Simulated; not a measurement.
# NbB2/MoS2/Cd: predicting the current at a higher bias

Set-up. Plane waves with PAW datasets, PBE. The lower electrode is NbB2 (AlB2 0001), the upper Cd (hcp 0001) and the barrier 3 atomic planes of MoS2 (3R layers), 8.5 Å between the electrodes' last planes; the interfaces come from a short slab relaxed first (with D3(BJ) where the barrier is layered). Density and potential are solved under bias with the ions held; a positive bias raises the lower lead's Fermi level. The zero-bias conductance is G₀ = 8.99e13 S/m². The mesh check is the change of the current on every other mesh point.

What is known so far:

```
V (V)  J (ampere/m²)  J / G₀V  mesh check (%)  lead misfit (meV)
−0.20       −1.88e13   1.0482               2                 72
+0.20        1.90e13   1.0550              17                 60
```

Q: Write J = G₀V (1 + aV + bV²), the first terms of a series in the bias, fix a and b from the two rows, and predict J at +2 V.

**Worked fit.** The odd part gives a = (1.0550 − 1.0482) / (2 × 0.2) = 0.017 V⁻¹, and the even part b = ((1.0550 + 1.0482) / 2 − 1) / 0.2² = 1.290 V⁻². At 2 V the bracket is 1 + (0.034) + (5.160) = 6.194, so J = 1.11e15 ampere/m².

Check: The run gave 1.83e14 ampere/m² (J / G₀V = 1.016), with a mesh check of 15 %. The prediction is 6.1 times that, too high by a factor of 6.1. The even part b rests on a departure from 1 smaller than the two mesh checks could make it, so its size and sign weren't secure. Whether higher terms of the series or mesh errors of the fitted rows make the miss wasn't traced.

Caveats: The interfaces are ideal, one cell wide, strained to a common net and relaxed from one registry with their symmetry kept. No spin-orbit coupling, phonons, disorder or image charges enter. The rows shown are chosen by tests on error estimates (under 100 to 120 %), lead steps (under 150 meV, though the program warns over 25), intact interfaces and, for fits, a steady trend in the rows shown; the data set holds 87 series of this kind, and not all pass.

Wall times in the study that this comes from, which may hold more runs than are used here (cutoff 420 eV), all on 4 threads of Arm Neoverse N1, shared host:

| run | level | formula | atoms | k-mesh | wall time |
| --- | --- | --- | --- | --- | --- |
| cell relaxation | PBE+D3(BJ) | NbB2 | 3 | 12×12×10 | 5.3 s |
| cell relaxation | PBE+D3(BJ) | Cd | 2 | 12×12×6 | 9.5 s |
| relaxation of atoms | PBE+D3(BJ) | NbCd2B2MoS2 | 16 | 8×8×1 | 2.4 min |
| SCF and current under bias | PBE | Nb8Cd11B14MoS2 | 36 | 12×12×1 | 61 min |

[Logs are printed without paths, hosts, clocks, repeated set-up lines and the standing remarks that a program may print on its own settings, such as how far it seeks lower states.]
